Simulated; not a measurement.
Entries from a set of simulations; values are calculated unless marked as measured.

**NbTe2 monolayer (2H): from the cell to its phonons**

The cell holds 3 atoms: 1 Nb and 2 Te. Cell: a = 3.619 Å, b = 3.619 Å, c = 31.000 Å, α = 90.0°, β = 90.0°, γ = 120.0°. It derives from NbTe2. Vacuum lies along c.

```
Nb Te
1.0
     3.61901    0.00000    0.00000
    -1.80951    3.13416    0.00000
     0.00000    0.00000   31.00000
Nb Te
1 2
Cartesian
  0.0000 2.0894 10.0000
  1.8095 1.0447 11.8425
  1.8095 1.0447 8.1575
```

* method: DFT PBEsol, scalar-relativistic, plane waves, PAW; PAW set soft_1
* program: unnamed code
* settings of one run: cutoff 420 eV, 20×20×1 k-mesh, 4×4×1 q-mesh, Methfessel-Paxton occupations, smearing width 0.2 eV, PAW set soft 1
* cost: 4 runs, 14 min in all on 8 threads of Arm Neoverse V2, shared host (the runs of this entry)
* notes: Values taken over the cell’s volume include its vacuum. The program’s warnings: symmetry narrowed by fft grid and vibrations at or below zero. With no gap, or one that is small against the smearing, the frequencies hang on the k mesh and the smearing, most of all near Kohn anomalies. The phonon runs are without spin polarisation, although the cell has an odd electron count. In a sheet or slab the interpolated bending branch near Γ is rough, since the rotational sum rule isn’t imposed. Spin-orbit coupling is left out, which can matter for the heavy elements here. The PAW files were made for PBE and serve the other functionals too. The starting cell was built on a prototype and not taken from a measurement. These are harmonic frequencies at zero temperature: anharmonic shifts, linewidths and thermal expansion are left out.
* space group after relaxation (within 0.01 Å): P-6m2
* area per atom: 3.78 Å²
* electronic character: no gap on this mesh
* highest optical mode at the zone centre (no LO-TO term): 255 cm⁻¹
* lowest optical zone-centre mode: 92.7 cm⁻¹
* lowest mode on the q mesh (acoustic modes at Γ apart): -83.7 cm⁻¹
* highest frequency on the path or at a solved wavevector: 255 cm⁻¹
* imaginary modes on the 4×4×1 q mesh: yes

Modes are clearly imaginary (beyond 10i cm⁻¹) at 3 of the 4 irreducible wavevectors, most at q = (0, 0.25, 0) (83.7i cm⁻¹), so this structure is not a minimum of the energy. The optical modes at Γ span 93 to 255 cm⁻¹.

[Logs are printed without paths, hosts, clocks, repeated set-up lines and the standing remarks that a program may print on its own settings, such as how far it seeks lower states.]

[Hosts, paths, dates, database ids (printed as entryN), source tags and the programs' standing remarks are cut or masked in the printed files.]
